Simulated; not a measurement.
**One crystal, many levels of theory: PtSSe/PtSSe (1T bilayer)**

Wanted: a ladder of band gaps for PtSSe/PtSSe (1T bilayer), cheapest first.

Method: density functionals, hybrids and G0W0, plane waves, PAW.

## Step 1: Starting point

The cell holds 6 atoms: 2 Pt, 2 S and 2 Se. Its edges and angles: a = 3.594 Å, b = 3.594 Å, c = 38.100 Å, α = 90.0°, β = 90.0°, γ = 120.0°. Regions: layer 1 (PtSSe), 3 atoms (1 Pt, 1 S and 1 Se); layer 2 (PtSSe), 3 atoms (1 Pt, 1 S and 1 Se). Vacuum lies along c.

The structure was relaxed with PBEsol-D3(BJ). At the settings of the band run the largest force is still 0.11 eV/Å. The runs that relaxed it are not among those shown. Spin-orbit coupling is left out unless a step names it. The Coulomb interaction is cut off across the vacuum.

## Step 2: PBEsol on the 6×6×1 mesh

The cheap functional maps the bands first; the places of the edges decide which points the dearer methods must see.

This step: DFT, PBEsol, plane waves, PAW; PAW set soft_1.

input.yaml

```yaml
crystal:
  lattice:
    - [3.5939179393, 0.0, 0.0]
    - [-1.7969589697, 3.1124242346, 0.0]
    - [0.0, 0.0, 38.1]
  atoms:
    - { symbol: Pt, position: [0.0, 0.0, 0.4376916655] }
    - { symbol: S, position: [0.3333333333, 0.6666666667, 0.469094015] }
    - { symbol: Se, position: [0.6666666667, 0.3333333333, 0.4024793066] }
    - { symbol: Pt, position: [0.6666666667, 0.3333333333, 0.5623057712] }
    - { symbol: S, position: [0.0, 0.0, 0.5311928772] }
    - { symbol: Se, position: [0.3333333333, 0.6666666667, 0.5975206934] }
  periodic: [true, true, false]
kpoints:
  mp_grid: { grid: [6, 6, 1] }
  band_path:
    path:
      - [0, 0, 0]
      - [0.5, 0, 0]
      - [0.3333333333333, 0.3333333333333, 0]
      - [0, 0, 0]
    npoints: 10
hamiltonian:
  xc: pbesol
  pseudopotentials: { kind: paw, paw: { folder: soft_1 }, xc_functional: pbe }
scf:
  occupations: { method: fermi_dirac, width: 0.02 }
  n_extra_bands: 6
output:
  eigenvalues: true
  forces: true
  stress: true
  write_density: true
  write_potential: true
  elf: true
  volumetric_format: npy
```

Launch:

```
dft run input.yaml --threads 8 --pin off --max-ram 17510MiB --backend cpu --events-out ev --progress --plain --runs-dir out
```

Numbers of over 12 decimals in the logs are rounded to 6 here.

Log:

```text
scf.n_extra_bands = 6 over 40 filled bands (N_el = 80.0): the run solves 46 bands
Engine: dft, aarch64-unknown-linux-gnu
Pseudopotentials: kind: paw
Pseudopotential: Pt, paw, valence charge 18, recommended cutoff 420 eV (normal), soft_1/Pt.paw
Pseudopotential: S, paw, valence charge 6, recommended cutoff 420 eV (normal), soft_1/S.paw
Pseudopotential: Se, paw, valence charge 16, recommended cutoff 420 eV (normal), soft_1/Se.paw
Functional definition: PBEsol
  exchange = pbesol_x
  correlation = pbesol_c
Crystal: 6 atoms, lattice volume = 426.179 Å³
Basis set: ecut = 420 eV, 8191 PW (Γ), exchange–correlation on 50×50×512 points (8 copies of the dense FFT grid, shifted against one another)
Bands: 46, of which v1, the nominal top of the filled ones, is band 40 counted from 1 (39 counted from 0)
Symmetry: 6 space group operations
Space group: P3m1 (ITA 156), of the structure as read, at distance tolerance 7.5e-5 Å
k-points: 7 of 36 (time reversal used)
Non-local potential: Pt, projectors of the file, l = 0: 3, l = 1: 2, l = 2: 2, l = 3: 1
Non-local potential: S, projectors of the file, l = 0: 2, l = 1: 2, l = 2: 1
Non-local potential: Se, projectors of the file, l = 0: 2, l = 1: 2, l = 2: 3, l = 3: 1
PAW form: soft (Blöchl's): semilocal exchange-correlation on the pseudo side does not see the compensation charge
PAW frozen core: Pt, regenerated for the run's functional, and the local potential with it (the file was generated under x = pbe(κ = 0.804, μ = 0.219515), c = pbe(β = 0.066725))
PAW frozen core: S, regenerated for the run's functional, and the local potential with it (the file was generated under x = pbe(κ = 0.804, μ = 0.219515), c = pbe(β = 0.066725))
PAW frozen core: Se, regenerated for the run's functional, and the local potential with it (the file was generated under x = pbe(κ = 0.804, μ = 0.219515), c = pbe(β = 0.066725))
PAW one-centre angular grid: Pt, 590 points (default); XC on 64 Gauss nodes
PAW one-centre angular grid: S, 110 points (default); XC on 64 Gauss nodes
PAW one-centre angular grid: Se, 590 points (default); XC on 64 Gauss nodes
Initial density: superposition of atomic densities (neutral atoms: chi_scale 0, normalization atom)
Initial wavefunctions: pseudopotential atomic-orbital guess
Functional: x = pbesol(κ = 0.804, μ = 0.123457), c = pbesol(β = 0.046)
SCF iter   1: F=—  HF=-37393.373631 eV  |F-HF|=—  |Δ(HF+E_count)|=         —  Δρ=4.69e-2  dr2=1.08e1  ethr=3.10e-3  ⟨swp⟩=18.1  Hψ=2242  notcnv=0
preconditioner: auto → Resta (q_TF=auto, 2.064 Å⁻¹)  ε∞=3.0  [insulator: Δε(μ)=1.351 eV  Ē_g=8.474 eV  σ=0.020 eV  W_gap=1.00  n_scr=54 (ndim 8)  ℏωp=11.9 eV  f_vac=0.710  D(μ)=0.00/eV (n_scr^D=0)  ε∞_Penn≈3.0  vacuum switching on, ρ_ref=5.2e-3 e/Å³]
SCF iter   2: F=—  HF=-37391.944722 eV  |F-HF|=—  |Δ(HF+E_count)|=    1.43e0  Δρ=2.27e-2  dr2=3.92e0  ethr=3.10e-3  ⟨swp⟩=4.6  Hψ=1006  notcnv=0  defer=14
SCF iter   3: F=—  HF=-37391.257119 eV  |F-HF|=—  |Δ(HF+E_count)|=   6.88e-1  Δρ=1.00e-2  dr2=3.14e-1  ethr=3.10e-3  ⟨swp⟩=4.4  Hψ=702  notcnv=0  defer=11
SCF iter   4: F=—  HF=-37391.280084 eV  |F-HF|=—  |Δ(HF+E_count)|=   2.30e-2  Δρ=5.49e-3  dr2=9.71e-1  ethr=3.93e-4  ⟨swp⟩=4.9  Hψ=794  notcnv=0  defer=12  recentre
SCF iter   5: F=—  HF=-37391.220425 eV  |F-HF|=—  |Δ(HF+E_count)|=   5.97e-2  Δρ=1.41e-3  dr2=6.55e-2  ethr=3.93e-4  ⟨swp⟩=4.3  Hψ=487  notcnv=0  defer=12
SCF iter   6: F=—  HF=-37391.215525 eV  |F-HF|=—  |Δ(HF+E_count)|=   4.90e-3  Δρ=6.06e-4  dr2=3.08e-3  ethr=8.19e-5  ⟨swp⟩=3.9  Hψ=553  notcnv=0  defer=12
SCF iter   7: F=—  HF=-37391.216441 eV  |F-HF|=—  |Δ(HF+E_count)|=   9.17e-4  Δρ=4.35e-4  dr2=3.18e-3  ethr=3.85e-6  ⟨swp⟩=3.3  Hψ=745  notcnv=0  defer=12
SCF iter   8: F=—  HF=-37391.216177 eV  |F-HF|=—  |Δ(HF+E_count)|=   2.65e-4  Δρ=1.72e-4  dr2=3.56e-4  ethr=3.85e-6  ⟨swp⟩=2.1  Hψ=422  notcnv=0  defer=12
SCF iter   9: F=—  HF=-37391.216169 eV  |F-HF|=—  |Δ(HF+E_count)|=   7.85e-6  Δρ=6.41e-5  dr2=4.59e-5  ethr=4.44e-7  ⟨swp⟩=3.6  Hψ=674  notcnv=0  defer=12
SCF iter  10: F=—  HF=-37391.216439 eV  |F-HF|=—  |Δ(HF+E_count)|=   2.70e-4  Δρ=2.33e-5  dr2=3.01e-6  ethr=5.74e-8  ⟨swp⟩=3.1  Hψ=582  notcnv=0  defer=12
SCF iter  11: F=—  HF=-37391.216440 eV  |F-HF|=—  |Δ(HF+E_count)|=   1.21e-6  Δρ=9.74e-6  dr2=7.37e-7  ethr=3.76e-9  ⟨swp⟩=3.0  Hψ=657  notcnv=0  defer=12
SCF iter  12: F=—  HF=-37391.216440 eV  |F-HF|=—  |Δ(HF+E_count)|=   1.74e-7  Δρ=4.53e-6  dr2=6.67e-7  ethr=9.21e-10  ⟨swp⟩=3.6  Hψ=706  notcnv=0  defer=12
SCF iter  13: F=—  HF=-37391.216440 eV  |F-HF|=—  |Δ(HF+E_count)|=   3.81e-9  Δρ=2.77e-6  dr2=1.97e-7  ethr=8.33e-10  ⟨swp⟩=2.1  Hψ=392  notcnv=0  defer=12
SCF iter  14: F=-37391.216440 eV  HF=-37391.216440 eV  |F-HF|=1.46e-9  |Δ(HF+E_count)|=   3.94e-9  Δρ=9.26e-7  dr2=1.89e-8  ethr=1.25e-10  ⟨swp⟩=27.4  Hψ=3318  notcnv=0
SCF 1 converged in 14 iterations: F = -37391.216440 eV  dr2 = 1.89e-8
[...]
NSCF: frozen V_eff on 31 k-points
WARN: The output density's exchange-correlation potential varies sharply where the density is thin. Do not read a vacuum level from v_tot or v_xc, or from such a field of the output density. On a cell that repeats whose density bears no net charge and no dipole along the vacuum's axis use v_es (v_loc + v_h of the components); under efield.dipole_correction with no amplitude use v_es + v_field, which holds any externa [...]
SCF converged after 14 iterations
Free energy (F): -37391.216440 eV
Harris-Foulkes:  -37391.216440 eV  (|F-HF|=1.46e-9)
Internal energy: -37391.216440 eV  (E = F + TS)
E sigma→0 (E₀):  -37391.216440 eV
Fermi energy:    -4.591880 eV
--- Per-component energies (eV) ---
  E_band       = -2644.809842
  E_kinetic    = 1625.851425
  E_local      = -330838.838401  (includes V_loc(G=0)·N_el)
  E_nonlocal   = -221.986087
  E_hartree    = 164358.715879
  E_xc         = -807.506115
  E_vxc        = -888.096093  (∫ρ·V_xc dr)
  E_paw        = -24049.169651  (= ΣΔE_a)
  E_vpaw       = -1039.164696  (= ΣTr[D̂ρ^β])
  E_aug_tail   = 0.001516  (compensation charges beyond the density's cutoff)
  E_ewald      = 152539.000128
  E_core_change = 2.714865  (= ΣΔE_core)
  E_smearing   = -0.000000  (= −TS)
  E_closure    = -0.000000  (closes the sum)
  Σ components = -37391.216440   (vs F -37391.216440, Δ=0.00e0)
--- Forces (eV/Å), atoms counted from 1 ---
  atom   1  Pt    -0.00000000    -0.00000000    -0.11015405
  atom   2  S     -0.00000000    -0.00000000    -0.03781446
  atom   3  Se     0.00000000     0.00000000    -0.08558655
  atom   4  Pt    -0.00000000    -0.00000000     0.09220694
  atom   5  S     -0.00000000    -0.00000000     0.04359430
  atom   6  Se     0.00000000     0.00000000     0.09776384
  max |Σ_I F_I| component: 1.00e-5 eV/Å
--- 2D stress c σ (N/m, compression-positive) ---
        2.740068      -0.000000       0.000000
        0.000000       2.740068       0.000000
        0.000000       0.000000       0.000000
  P = ½ c Tr σ = 2.7401 N/m
--- Band table (eV; the first three rows and the last of 7) ---
  k-point 0: bands = [... 36 lower, -6.0054, -5.6914, -5.6914, -5.1537, -2.6805, -2.6805, -2.3329, -2.3329, ... 2 higher]
  k-point 1: bands = [... 36 lower, -6.0179, -5.9327, -5.6794, -4.9893, -3.8022, -3.5068, -3.0792, -2.6458, ... 2 higher]
  k-point 2: bands = [... 36 lower, -6.7512, -6.4175, -6.3517, -5.9691, -3.9061, -3.2684, -3.1753, -2.6571, ... 2 higher]
  k-point 6: bands = [... 36 lower, -6.7884, -6.7498, -6.4419, -6.2210, -4.2164, -3.9154, -3.5497, -2.9857, ... 2 higher]
```

It took 7.8 s on 8 threads of Arm Neoverse V1, shared host; peak memory 1.4 GiB; 59 s of CPU time.

Reading the cycles: dr2 is the Hartree energy of the density residual (eV), the measure of convergence; HF is the Harris–Foulkes estimate of the energy, which meets the free energy F at convergence.

This step gave:

- filled bands: 40
- gap: 0.4874 eV
- valence top at: k = (0.067, 0.067, 0.000)
- conduction bottom at: k = (0.267, 0.267, 0.000)
- least direct gap: 1.182 eV
- cell height: 38.1 Å
- thickness between outer atoms: 7.431 Å
- ionisation potential (top face): 4.831 eV
- electron affinity (top face): 4.343 eV

The gap is indirect, with the least direct gap 0.69 eV higher.

## Step 3: PBEsol+SOC on the 6×6×1 mesh

Spin-orbit coupling can split or shift the edges; a non-collinear run measures by how much.

This step: DFT, PBEsol with spin-orbit coupling, plane waves, PAW; PAW set soft_1.

input.yaml: that of step 2 with these lines changed.

```diff
@@ -17,13 +17,18 @@
     path:
-      - [0, 0, 0]
-      - [0.5, 0, 0]
-      - [0.3333333333333, 0.3333333333333, 0]
-      - [0, 0, 0]
-    npoints: 10
+      - [0.0, 0.0, 0.0]
+      - [0.5, 0.0, 0.0]
+      - [0.3333333333, 0.3333333333, 0.0]
+      - [0.0666666667, 0.0666666667, 0.0]
+      - [0.2666666667, 0.2666666667, 0.0]
+      - [0.1, 0.1, 0.0]
+    npoints: 1
 hamiltonian:
   xc: pbesol
-  pseudopotentials: { kind: paw, paw: { folder: soft_1 }, xc_functional: pbe }
+  pseudopotentials: { kind: paw_fr, paw: { folder: soft_1 }, xc_functional: pbe }
 scf:
   occupations: { method: fermi_dirac, width: 0.02 }
-  n_extra_bands: 6
+  n_extra_bands: 12
+magnetization:
+  noncollinear: true
+  spin_orbit: true
 output:
@@ -32,5 +37 @@
   stress: true
-  write_density: true
-  write_potential: true
-  elf: true
-  volumetric_format: npy
```

Log:

```text
[...]
non-collinear run that drives no moment, with spin-orbit: no starting moment large enough to seed its density (crystal.atoms[].spin), no starting occupations that ask for one, no magnetisation constraint and no magnetic field, so the semilocal B_xc is pinned to zero
Crystal: 6 atoms, lattice volume = 426.179 Å³
Basis set: ecut = 420 eV, 8191 PW (Γ), exchange–correlation on 50×50×512 points (8 copies of the dense FFT grid, shifted against one another)
Bands: 92, of which v1, the nominal top of the filled ones, is band 80 counted from 1 (79 counted from 0)
Symmetry: 6 space group operations + 6 with time reversal
[...]
k-points: 7 of 36 (time reversal used)
Projection manifold: j_resolved (fully-relativistic pseudo-atomic orbitals)
[...]
atom   2  S     -0.00000000    -0.00000000    -0.03542935
  atom   3  Se     0.00000000     0.00000000    -0.10245886
  atom   4  Pt    -0.00000000    -0.00000000     0.09325775
  atom   5  S     -0.00000000    -0.00000000     0.04371792
  atom   6  Se     0.00000000     0.00000000     0.11384698
  max |Σ_I F_I| component: 2.21e-5 eV/Å
--- 2D stress c σ (N/m, compression-positive) ---
        2.766946      -0.000000       0.000000
       -0.000000       2.766946       0.000000
        0.000000       0.000000       0.000000
  P = ½ c Tr σ = 2.7669 N/m
--- Band table (eV; the first three rows and the last of 7) ---
  k-point 0: bands = [... 76 lower, -5.5405, -5.5405, -5.1430, -5.1430, -2.7355, -2.7355, -2.6219, -2.6219, ... 8 higher]
  k-point 1: bands = [... 76 lower, -5.6402, -5.6222, -4.9751, -4.9598, -3.8385, -3.7588, -3.5459, -3.4763, ... 8 higher]
  k-point 2: bands = [... 76 lower, -6.2610, -6.2264, -5.8953, -5.8707, -3.8887, -3.8709, -3.2750, -3.2701, ... 8 higher]
  k-point 6: bands = [... 76 lower, -6.4654, -6.4162, -6.1723, -6.1415, -4.2097, -4.1767, -3.9024, -3.8948, ... 8 higher]
[key lines of the parts left out:]
SCF converged after 13 iterations
Magnetization: |M| = 0.0000 μB,  M = (+0.0000, +0.0000, +0.0000) μB
Free energy (F): -37459.541621 eV
Fermi energy:    -4.571710 eV
```

Elapsed: 33 s, on 8 threads; peak memory 3.9 GiB; 4.3 min of CPU time.

Numbers from this step:

* gap: 0.4521 eV
* valence top at: k = (0.067, 0.067, 0.000)
* conduction bottom at: k = (0.267, 0.267, 0.000)
* least direct gap: 1.014 eV
* cell height: 38.1 Å
* thickness between outer atoms: 7.431 Å
* ionisation potential (top face): 4.797 eV
* electron affinity (top face): 4.345 eV

The gap stands −0.04 eV against PBEsol.

## Step 4: HSE06 on the 6×6×1 mesh

The screened hybrid is the usual rung above semilocal functionals: a quarter of exact exchange, cut off beyond a few ångström.

This step: DFT, HSE06, plane waves, PAW; PAW set soft_1.

input.yaml: that of step 3 with these lines changed.

```diff
@@ -25,13 +25,8 @@
 hamiltonian:
-  xc: pbesol
-  pseudopotentials: { kind: paw_fr, paw: { folder: soft_1 }, xc_functional: pbe }
+  xc: hse06
+  pseudopotentials: { kind: paw, paw: { folder: soft_1 } }
 scf:
-  occupations: { method: fermi_dirac, width: 0.02 }
-  n_extra_bands: 12
-magnetization:
-  noncollinear: true
-  spin_orbit: true
+  occupations: { method: fixed }
+  n_extra_bands: 6
 output:
   eigenvalues: true
-  forces: true
-  stress: true
```

Log:

```text
[...]
davidson cushion auto → on  (no smearing: the cushion is to keep the highest requested band from converging to the state above it; pin scf.eigensolver.cushion to override)
Crystal: 6 atoms, lattice volume = 426.179 Å³
Basis set: ecut = 420 eV, 8191 PW (Γ)
Bands: 46, of which v1, the nominal top of the filled ones, is band 40 counted from 1 (39 counted from 0)
Symmetry: 6 space group operations
[...]
k-points: 7 of 36 (time reversal used)
[...]
k-point 0: bands = [... 36 lower, -6.4589, -6.1129, -6.1129, -5.5151, -2.4141, -2.4141, -2.0187, -2.0187, ... 2 higher]
  k-point 1: bands = [... 36 lower, -6.5739, -6.5462, -6.1927, -5.4057, -3.6001, -3.2772, -2.8021, -2.3187, ... 2 higher]
  k-point 2: bands = [... 36 lower, -7.4712, -7.0835, -6.9893, -6.5536, -3.6610, -2.9873, -2.8885, -2.3068, ... 2 higher]
  k-point 6: bands = [... 36 lower, -7.7432, -7.6630, -7.2923, -7.0456, -3.9702, -3.6350, -3.2345, -2.6256, ... 2 higher]
  the weakly bound empty levels are not read free of the cell's end (exact_exchange)
[key lines of the parts left out:]
Free energy (F): -37802.071067 eV
Fermi energy:    -5.405659 eV
```

The job ended after 2.3 min (8 threads; peak memory 7.3 GiB).

This step gave:

```yaml
gap: 1.122 eV
valence_top_at: k = (0.067, 0.067, 0.000)
conduction_bottom_at: k = (0.267, 0.267, 0.000)
least_direct_gap: 1.806 eV
ionisation_potential_top_face: 5.258 eV
electron_affinity_top_face: 4.136 eV
```

The gap stands +0.63 eV against PBEsol.

(Continued in part 2 of 2.)

[Paths, hosts, dates, memory and timing lines, banners, echoed tables and standing remarks are left out of the program output.]

[Logs are printed without paths, hosts, clocks, repeated set-up lines and the standing remarks that a program may print on its own settings, such as how far it seeks lower states.]

[Runs of the session that timed out or met a known fault of the program may be left out.]

[Cells called generated may have been cut or substituted from an entry of the Crystallography Open Database or the Materials Project.]

[Hosts, paths, dates, database ids (printed as entryN), source tags and the programs' standing remarks are cut or masked in the printed files.]
